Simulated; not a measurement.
# Te on Rh(100), ontop start, 2x2 cell: work function, bands and core levels, part 2 of 3

What would XPS and UPS show for Te on Rh(100), ontop start, 2x2 cell? Spin–orbit coupling is left out of the bands throughout.

DFT, PBE, plane-wave PAW, scalar-relativistic; PAW set soft_1.

So far, work function, upper face (eV): step 2 (the clean face) 5.10; step 3 (relaxation) 4.62.

## Step 4: Layer-resolved bands, DOS and potential (continued)

Peaks of A(k,E) at the labelled points: for each region the eleven nearest the zero at most, each over 6 % of that point's highest, less those above the energy where the solved bands run out; weight and spread sum the levels within three half widths or 0.3 eV, so near peaks share levels. Peaks of the spectral function, the first 40 of 106 rows:

| point | weight on | E (eV) | A (1/eV) | weight near the peak | rms spread of levels (eV) |
| --- | --- | --- | --- | --- | --- |
| M | total | -5.76 | 4.215 | 4.994 | 0.229 |
| M | total | -5.46 | 5.149 | 5.44 | 0.272 |
| M | total | -4.58 | 4.897 | 3.949 | 0.188 |
| M | total | -3.2 | 3.214 | 2.189 | 0.166 |
| M | total | -1.5 | 3.324 | 2.488 | 0.226 |
| M | total | -0.58 | 3.385 | 3.296 | 0.338 |
| M | total | 0.22 | 5.995 | 4.805 | 0.186 |
| M | total | 0.92 | 6.093 | 6.268 | 0.34 |
| M | top | -4.86 | 1.221 | 1.139 | 0.205 |
| M | top | -3.22 | 0.882 | 0.674 | 0.187 |
| M | top | -2.42 | 0.34 | 0.238 | 0.279 |
| M | top | -1.5 | 0.97 | 0.847 | 0.249 |
| M | top | -0.56 | 0.456 | 0.62 | 0.399 |
| M | top | 0.06 | 1.044 | 0.908 | 0.202 |
| M | top | 1.28 | 1.648 | 1.188 | 0.203 |
| M | middle | -5.78 | 2.482 | 2.761 | 0.217 |
| M | middle | -5.48 | 2.651 | 2.829 | 0.235 |
| M | middle | -4.58 | 1.327 | 0.87 | 0.157 |
| M | middle | -3.2 | 0.985 | 0.651 | 0.159 |
| M | middle | -1.5 | 0.861 | 0.619 | 0.236 |
| M | middle | -0.58 | 1.337 | 1.116 | 0.299 |
| M | middle | 0.24 | 2.343 | 1.669 | 0.181 |
| M | middle | 0.9 | 3.291 | 2.383 | 0.195 |
| M | bottom | -5.38 | 2.041 | 2.141 | 0.303 |
| M | bottom | -4.54 | 2.587 | 1.976 | 0.162 |
| M | bottom | -3.2 | 1.348 | 0.862 | 0.149 |
| M | bottom | -1.5 | 1.492 | 1.021 | 0.197 |
| M | bottom | -0.58 | 1.592 | 1.559 | 0.331 |
| M | bottom | 0.2 | 2.677 | 2.197 | 0.172 |
| M | bottom | 0.96 | 2.169 | 2.138 | 0.281 |
| M | bottom | 1.46 | 1.93 | 2.051 | 0.259 |
| Γ | total | -5.06 | 4.133 | 3.941 | 0.242 |
| Γ | total | -4.24 | 2.202 | 1.092 | 0.152 |
| Γ | total | -3.44 | 2.645 | 2.283 | 0.249 |
| Γ | total | -2.76 | 4.353 | 3.587 | 0.254 |
| Γ | total | -2 | 4.404 | 3.993 | 0.276 |
| Γ | total | -1.52 | 3.989 | 6.507 | 0.411 |
| Γ | total | -0.98 | 6.754 | 6.57 | 0.293 |
| Γ | total | 0.06 | 6.054 | 6.951 | 0.381 |
| Γ | total | 0.62 | 6.098 | 6.26 | 0.269 |

The DOS has structure finer than the step of the table below, so its rows give means over 1 eV, whole bins alone (the curve runs from -13.0 to 1.68 eV). Peaks (eV: height): total -11.1: 6.58, -4.6: 36.1, -2.6: 44.5, 0.5: 38.2; Rh 4d -4.6: 31.3, -2.6: 40.4, 0.5: 35.5; Rh 5s -11.1: 0.628, -5.5: 4.80, -2.5: 2.09, 1.2: 2.28; Te 5p -3.6: 1.22, -2.6: 1.41, 0.4: 1.05; Rh 5p* -2.5: 0.775, -0.4: 0.543.

* holds the states left over by the projection beside any projected weight of its own. DOS against E, zero at the Fermi level; means over each step; values in states/eV/cell:

```csv
E (eV),total,Rh 4d,Rh 5s,Te 5p,Rh 5p*,Te 5s
-12,9.6e-4,5.5e-5,9.6e-5,3.8e-6,4.7e-6,8.0e-4
-11,2.00,0.115,0.189,0.00791,0.0101,1.68
-10,0,0,0,0,0,0
-9,0,0,0,0,0,0
-8,0.00648,0,0.00632,1.2e-5,5.4e-5,5.9e-5
-7,0.938,0.0207,0.895,0.00198,0.0137,0.00644
-6,6.78,3.97,2.68,0.0311,0.0805,0.0250
-5,30.0,25.1,4.30,0.267,0.305,0.0648
-4,28.1,25.1,1.78,0.657,0.443,0.0486
-3,34.9,31.6,1.52,1.18,0.556,0.0257
-2,33.9,30.8,1.54,0.960,0.655,0.00884
-1,33.2,30.8,1.30,0.600,0.507,0.00787
0,34.8,32.2,1.34,0.789,0.417,0.00333
1,15.8,12.9,1.82,0.685,0.385,0.00978
```

Sums over each group's atoms; a table of it gives point samples, which can step over narrow peaks. The DOS of the group by E, zero at the Fermi level; 7 of 10 lines; values in states/eV:

| E (eV) | other layers: Rh 4d | layer 3: Rh 4d | layer 2: Rh 4d | layer 1: Rh 4d | other layers: Rh 5s | adsorbate: Te 5p | layer 2: Rh 5s |
| --- | --- | --- | --- | --- | --- | --- | --- |
| -12.97 | 0 | 0 | 0 | 0 | 0 | 0 | 0 |
| -12.38 | 0 | 0 | 0 | 0 | 0 | 0 | 0 |
| -11.78 | 0 | 0 | 0 | 0 | 0 | 0 | 0 |
| -11.18 | 0 | 3.2e-5 | 0.00336 | 0.276 | 1.5e-5 | 0.0192 | 0.00553 |
| -10.57 | 0 | 0 | 0 | 5.1e-5 | 0 | 3.5e-6 | 0 |
| -9.97 | 0 | 0 | 0 | 0 | 0 | 0 | 0 |
| -9.38 | 0 | 0 | 0 | 0 | 0 | 0 | 0 |
| -8.97 | 0 | 0 | 0 | 0 | 0 | 0 | 0 |
| -8.38 | 0 | 0 | 0 | 0 | 0 | 0 | 0 |
| -7.78 | 0 | 0 | 0 | 0 | 4.4e-5 | 0 | 4.3e-5 |
| -7.17 | 0.00252 | 6.1e-4 | 0.00245 | 0.00171 | 0.261 | 0.00178 | 0.260 |
| -6.58 | 0.0220 | 0.00948 | 0.0166 | 0.0156 | 0.354 | 0.00327 | 0.386 |
| -5.97 | 0.342 | 0.341 | 0.482 | 0.127 | 0.924 | 0.0218 | 0.796 |
| -5.38 | 4.66 | 6.48 | 5.75 | 1.82 | 1.49 | 0.121 | 1.24 |
| -4.78 | 10.4 | 5.84 | 7.79 | 5.09 | 2.06 | 0.379 | 0.733 |
| -4.17 | 9.75 | 3.19 | 5.12 | 5.05 | 0.929 | 0.362 | 0.244 |
| -3.58 | 10.9 | 5.24 | 4.44 | 5.88 | 0.517 | 1.18 | 0.164 |
| -2.98 | 10.3 | 8.18 | 5.80 | 6.06 | 0.515 | 1.12 | 0.239 |
| -2.38 | 13.0 | 5.84 | 6.29 | 6.14 | 0.735 | 1.16 | 0.320 |
| -1.98 | 14.3 | 4.46 | 5.43 | 7.94 | 0.539 | 0.941 | 0.221 |
| -1.38 | 13.3 | 5.38 | 4.42 | 6.05 | 0.620 | 0.650 | 0.136 |
| -0.78 | 14.0 | 5.97 | 4.83 | 6.82 | 0.591 | 0.575 | 0.206 |
| -0.17 | 13.4 | 3.82 | 4.83 | 6.07 | 0.808 | 0.666 | 0.210 |
| 0.03 | 14.9 | 5.06 | 6.86 | 6.97 | 0.735 | 0.815 | 0.211 |
| 0.42 | 14.0 | 8.03 | 7.49 | 5.75 | 0.731 | 1.04 | 0.188 |
| 1.02 | 2.39 | 1.02 | 1.10 | 2.22 | 1.00 | 0.795 | 0.300 |
| 1.62 | 0.919 | 0.484 | 0.555 | 0.515 | 1.04 | 0.350 | 0.370 |

This run's widths, added to any smearing of the DOS itself: Gaussian 0.2 eV, Lorentzian 0.1 eV plus 0.03 an eV of depth. Intensity against binding energy, zero at the Fermi level; values in % of the maximum within 13 eV:

```csv
binding energy (eV),21.2 eV,100 eV,1486.7 eV,5950 eV,8047.8 eV
-1.0,1.51,1.57,1.55,1.55,1.56
-0.5,3.11,3.18,3.18,3.15,3.14
0.0,42.0,42.2,42.9,41.9,41.4
0.5,81.2,82.6,83.7,81.0,79.8
1.0,81.1,82.8,82.9,79.4,77.7
1.5,79.0,79.6,80.4,79.3,78.7
2.0,85.4,87.1,85.5,84.4,83.9
2.5,95.8,95.9,95.8,96.4,96.7
3.0,84.0,84.5,83.2,83.4,83.6
3.5,73.5,74.6,72.8,74.5,75.5
4.0,63.9,66.9,65.4,66.7,68.0
4.5,70.0,76.3,73.8,77.2,80.3
5.0,63.0,72.6,67.0,74.8,81.1
5.5,38.4,47.1,41.9,51.5,58.7
6.0,9.91,15.6,11.6,19.4,24.9
6.5,3.01,6.16,3.85,8.47,11.7
7.0,1.63,3.95,2.23,5.67,8.04
7.5,1.05,2.00,1.29,2.57,3.45
8.0,0.758,1.22,0.860,1.33,1.67
8.5,0.583,1.05,0.671,1.08,1.36
9.0,0.469,1.08,0.569,1.05,1.39
9.5,0.392,1.38,0.538,1.28,1.79
10.0,0.348,2.39,0.633,2.13,3.17
10.5,0.389,7.42,1.34,6.45,9.99
11.0,0.837,36.7,5.66,31.7,49.7
11.5,-,13.1,2.12,11.3,17.7
12.0,-,3.02,0.604,2.64,4.05
12.5,-,1.34,0.338,1.19,1.78
13.0,-,0.793,0.241,0.712,1.04
```

Maxima picked by a test of local sharpness, so broad peaks and shoulders can be missing; peaks within 0.45 eV of a curve's cut are left out. Valence peaks, by row:

```
photon energy (eV)  binding energy (eV)  height (% of the maximum within 13 eV)  main shell  its share (%)
              21.2                 4.65                                   71.48       Rh 4d           96.5
              21.2                 2.65                                     100       Rh 4d           91.6
              21.2                    2                                   85.57       Rh 4d           92.6
              21.2                 0.65                                    83.1       Rh 4d          95.14
               100                 11.1                                   39.16       Te 5s          95.13
               100                  4.7                                   79.85       Rh 4d          86.17
               100                 2.65                                     100       Rh 4d          91.51
               100                 2.05                                   87.35       Rh 4d          92.52
               100                  1.1                                   83.14       Rh 4d          93.95
               100                  0.6                                   84.54       Rh 4d          93.97
              1487                 11.1                                   6.023       Te 5s          85.93
              1487                 4.65                                   75.58       Rh 4d           96.1
              1487                 2.65                                     100       Rh 4d          96.55
              1487                    2                                   85.67       Rh 4d          96.88
              1487                  0.6                                   85.47       Rh 4d          97.69
              5950                 11.1                                   33.79       Te 5s          95.07
              5950                  4.7                                   81.12       Rh 4d          76.83
              5950                 2.65                                     100       Rh 4d          83.44
              5950                    2                                   84.57       Rh 4d          84.68
              5950                 1.15                                   79.75       Rh 4d          87.45
              5950                  0.6                                   82.48       Rh 4d           87.7
              8048                 11.1                                   53.03       Te 5s           95.8
              8048                 4.75                                   86.14       Rh 4d           65.3
              8048                  2.6                                     100       Rh 4d             76
              8048                    2                                   84.07       Rh 4d          77.87
              8048                 1.15                                   78.31       Rh 4d          81.42
              8048                  0.6                                   81.02       Rh 4d          81.67
```

From the Fermi level. Table of planar mean, electrostatic potential by z:

```
z (Å)  planar mean, electrostatic potential (eV)
  0.0                                       4.89
  0.5                                       4.98
  1.0                                       5.07
  1.5                                       5.07
  2.0                                       5.07
  2.5                                       5.07
  3.0                                       5.07
  3.5                                       5.07
  4.0                                       5.07
  4.5                                       5.05
  5.0                                       5.00
  5.5                                       4.79
  6.0                                       4.04
  6.5                                      0.980
  7.0                                      -11.3
  7.5                                      -19.6
  8.0                                      -11.7
  8.5                                      -3.25
  9.0                                      -14.2
  9.5                                      -19.8
 10.0                                      -9.84
 10.5                                      -4.19
 11.0                                      -16.2
 11.5                                      -19.0
 12.0                                      -7.54
 12.5                                      -5.43
 13.0                                      -17.6
 13.5                                      -18.1
 14.0                                      -6.27
 14.5                                      -9.02
 15.0                                      -19.4
 15.5                                      -14.6
 16.0                                      -1.48
 16.5                                      0.577
 17.0                                      0.535
 17.5                                      0.477
 18.0                                       2.03
 18.5                                       4.02
 19.0                                       4.47
 19.5                                       4.58
 20.0                                       4.61
 20.5                                       4.62
 21.0                                       4.62
 21.5                                       4.62
 22.0                                       4.62
 22.5                                       4.62
 23.0                                       4.62
 23.5                                       4.62
 24.0                                       4.68
 24.5                                       4.77
 25.0                                       4.86
```

Shapes are the site's partial DOS without matrix elements, which overweights lines from ligand s bands. Intensity, Rh L-beta2 against emission energy less the core level's binding energy, zero at the Fermi level; read off at these points:

```csv
emission energy less the core level's binding energy (eV),"intensity, Rh L-beta2 (% of the unpolarised maximum)"
-13.00,2.55
-12.50,2.85
-12.00,3.21
-11.50,3.64
-11.00,4.14
-10.50,4.71
-10.00,5.42
-9.50,6.35
-9.00,7.57
-8.50,9.21
-8.00,11.5
-7.50,14.8
-7.00,19.8
-6.50,27.6
-6.00,39.0
-5.50,53.5
-5.00,67.6
-4.50,78.4
-4.00,85.8
-3.50,92.0
-3.00,97.2
-2.50,99.9
-2.42,100.0
-2.00,99.0
-1.50,95.1
-1.00,88.0
-0.50,75.9
0.00,58.4
0.50,40.8
1.00,28.0
```

The spectra weight each projected shell by its atomic cross section (Dirac–Hartree–Slater) and angular factor, for linear light with the analyser at 0° from the polarisation. Broadening, on top of any smearing of the DOS itself: a Gaussian of 0.2 eV and a Lorentzian of 0.1 eV plus 0.03 times the binding energy (full widths), Fermi edge at 20 K. Each atom is damped by exp[−depth/(λ cos θ)], θ = 30° from the normal, λ from the universal curve. Curves are cut 10 eV under the photon energy, above any shell that the free atom's threshold puts out of reach, or at the lower edge of the window: 11.2 eV at 21.2 eV, 13.1 eV at 100 eV, 13.1 eV at 1486.7 eV, 13.1 eV at 5950 eV and 13.1 eV at 8047.8 eV. A star in tables and legends marks shells that hold the states left over by the projection (1.1 % of the filled ones), a stand-in for orbitals that the files don't project on. Dipole terms alone, which is rough above 3 keV; no background, satellites or final-state effects.

Share of each shell in the spectrum's area (%), by photon energy:

| shell | 21.2 eV | 100 eV | 1486.7 eV | 5950 eV | 8047.8 eV |
| --- | --- | --- | --- | --- | --- |
| Te 5s | 0.0 | 7.2 | 1.1 | 6.2 | 9.2 |
| Te 5p | 6.1 | 2.4 | 1.6 | 5.6 | 6.9 |
| Rh 5s | 0.1 | 6.9 | 1.9 | 12.2 | 18.2 |
| Rh 4d | 93.6 | 83.4 | 95.3 | 75.7 | 65.2 |

Regions along c: top from 14.3 to 21.2 Å, middle from 10.9 to 14.3 Å, bottom from 3.5 to 10.9 Å.

The largest force component on a free atom is 0.022 eV/Å, so the atoms are at rest for these settings too. At the Fermi level the DOS is 35.87 states/eV a cell, and on the broadened curves Rh 4d holds 93 % of the total there.

## Step 5: Z+1 stand-in on atom 2

System of this step: TePdRh19. The cell holds 21 atoms: 1 Te, 1 Pd and 19 Rh. Cell: a = 5.416 Å, b = 5.416 Å, c = 25.210 Å, α = 90.0°, β = 90.0°, γ = 90.0°. It derives from Rh. Regions: ad, 1 atom (1 Te); L1, 4 atoms (1 Pd and 3 Rh); L2, 4 atoms (4 Rh); L3, 4 atoms (4 Rh); rest, 8 atoms (8 Rh). Vacuum lies along c.

An atom with a screened core hole acts much like the next element, so total energies with that element on different sites give core-level shifts.

input.yaml reads:

```yaml
crystal:
  lattice:
    - [5.4164379439, 0.0, 0.0]
    - [0.0, 5.4164379439, 0.0]
    - [0.0, 0.0, 25.21]
  atoms:
    - { symbol: Te, position: [0.2479416493, 0.0, 0.6821090517] }
    - { symbol: Pd, position: [-0.0103247422, 0.0, 0.5994746956] }
    - { symbol: Rh, position: [0.5084944404, 0.0, 0.5996503843] }
    - { symbol: Rh, position: [0.000457237, 0.5, 0.5996752949] }
    - { symbol: Rh, position: [0.4985248964, 0.5, 0.5996614204] }
    - { symbol: Rh, position: [0.2495914759, 0.2514958053, 0.5257388927] }
    - { symbol: Rh, position: [0.7494814584, 0.2515261216, 0.5264417673] }
    - { symbol: Rh, position: [0.2495914759, 0.7485041947, 0.5257388927] }
    - { symbol: Rh, position: [0.7494814584, 0.7484738784, 0.5264417673] }
    - { symbol: Rh, position: [0.0, 0.0, 0.449424831] }
    - { symbol: Rh, position: [0.5, 0.0, 0.449424831] }
    - { symbol: Rh, position: [0.0, 0.5, 0.449424831] }
    - { symbol: Rh, position: [0.5, 0.5, 0.449424831] }
    - { symbol: Rh, position: [0.25, 0.25, 0.373462912] }
    - { symbol: Rh, position: [0.75, 0.25, 0.373462912] }
    - { symbol: Rh, position: [0.25, 0.75, 0.373462912] }
    - { symbol: Rh, position: [0.75, 0.75, 0.373462912] }
    - { symbol: Rh, position: [0.0, 0.0, 0.297500992] }
    - { symbol: Rh, position: [0.5, 0.0, 0.297500992] }
    - { symbol: Rh, position: [0.0, 0.5, 0.297500992] }
    - { symbol: Rh, position: [0.5, 0.5, 0.297500992] }
kpoints:
  mp_grid: { grid: [8, 8, 1] }
scf:
  occupations: { method: fermi_dirac, width: 0.05 }
  n_extra_bands: 18
hamiltonian:
  xc: pbe
  pseudopotentials: { kind: paw, paw: { folder: soft_1 } }
output:
  forces: true
  write_potential: true
  volumetric_format: []
efield:
  axis: 3
  dipole_correction: true
```

The run is started by

```console
$ dft run input.yaml --threads 8 --pin off --max-ram 23552MiB --backend cpu --events-out ev --progress --plain --runs-dir out
```

The job ended after 1.7 min (8 threads of Arm Neoverse V2, shared host; peak memory 6.5 GiB; 13 min of CPU time).

This step gave:

- free energy: -135601.7203 eV
- energy at zero smearing: -135601.5736 eV
- smearing term TS: 0.2933 eV
- Fermi energy: 5.851 eV

## Step 6: Z+1 stand-in on atom 5

System of this step: TePdRh19. The cell holds 21 atoms: 1 Te, 19 Rh and 1 Pd. Cell: a = 5.416 Å, b = 5.416 Å, c = 25.210 Å, α = 90.0°, β = 90.0°, γ = 90.0°. It derives from Rh. Regions: ad, 1 atom (1 Te); L1, 4 atoms (3 Rh and 1 Pd); L2, 4 atoms (4 Rh); L3, 4 atoms (4 Rh); rest, 8 atoms (8 Rh). Vacuum lies along c.

The same swap on atom 5.

input.yaml, as its differences from that of step 5:

```diff
@@ -7,6 +7,6 @@
     - { symbol: Te, position: [0.2479416493, 0.0, 0.6821090517] }
-    - { symbol: Pd, position: [-0.0103247422, 0.0, 0.5994746956] }
+    - { symbol: Rh, position: [-0.0103247422, 0.0, 0.5994746956] }
     - { symbol: Rh, position: [0.5084944404, 0.0, 0.5996503843] }
     - { symbol: Rh, position: [0.000457237, 0.5, 0.5996752949] }
-    - { symbol: Rh, position: [0.4985248964, 0.5, 0.5996614204] }
+    - { symbol: Pd, position: [0.4985248964, 0.5, 0.5996614204] }
     - { symbol: Rh, position: [0.2495914759, 0.2514958053, 0.5257388927] }
```

Wall time 1.7 min (8 threads); peak memory 6.5 GiB; 13 min of CPU time.

Numbers from this step:

```yaml
free_energy: -135602.0250 eV
energy_at_zero_smearing: -135601.8774 eV
smearing_term_ts: 0.2953 eV
fermi_energy: 5.859 eV
```

## Step 7: Z+1 stand-in on atom 10

System of this step: TePdRh19. The cell holds 21 atoms: 1 Te, 19 Rh and 1 Pd. Cell: a = 5.416 Å, b = 5.416 Å, c = 25.210 Å, α = 90.0°, β = 90.0°, γ = 90.0°. It derives from Rh. Regions: ad, 1 atom (1 Te); L1, 4 atoms (4 Rh); L2, 4 atoms (4 Rh); L3, 4 atoms (1 Pd and 3 Rh); rest, 8 atoms (8 Rh). Vacuum lies along c.

The same swap on atom 10.

input.yaml, as its differences from that of step 6:

```diff
@@ -10,3 +10,3 @@
     - { symbol: Rh, position: [0.000457237, 0.5, 0.5996752949] }
-    - { symbol: Pd, position: [0.4985248964, 0.5, 0.5996614204] }
+    - { symbol: Rh, position: [0.4985248964, 0.5, 0.5996614204] }
     - { symbol: Rh, position: [0.2495914759, 0.2514958053, 0.5257388927] }
@@ -15,3 +15,3 @@
     - { symbol: Rh, position: [0.7494814584, 0.7484738784, 0.5264417673] }
-    - { symbol: Rh, position: [0.0, 0.0, 0.449424831] }
+    - { symbol: Pd, position: [0.0, 0.0, 0.449424831] }
     - { symbol: Rh, position: [0.5, 0.0, 0.449424831] }
```

Wall time 1.8 min (8 threads); peak memory 6.5 GiB.

This step gave:

* free energy: -135601.4669 eV
* energy at zero smearing: -135601.3117 eV
* smearing term TS: 0.3104 eV
* Fermi energy: 5.860 eV

## Step 8: Shifts from the Z+1 runs

An atom with a screened core hole acts like the next element, so the difference of two such total energies is the shift between the two sites; positive is more bound. Shifts count from the last listed atom of each element.

```
atom   region  replaced by  shell meant  free energy (eV)  shift (eV)
 Rh2  layer 1           Pd           3d       -135601.720       -0.25
 Rh5  layer 1           Pd           3d       -135602.025       -0.56
Rh10  layer 3           Pd           3d       -135601.467       +0.00
```

The stand-in's nearest image is 5.4 Å away. The method gives no absolute levels and the same shift for every shell of an atom.

(Continued in part 3 of 3.)

[Logs are printed without paths, hosts, clocks, repeated set-up lines and the standing remarks that a program may print on its own settings, such as how far it seeks lower states.]

[Hosts, paths, dates, database ids (printed as entryN), source tags and the programs' standing remarks are cut or masked in the printed files.]

[Maps of the electrostatic potential energy from the program leave out the sawtooth potential of an applied field or a dipole correction, so their vacuum need not be flat; work functions include it.]
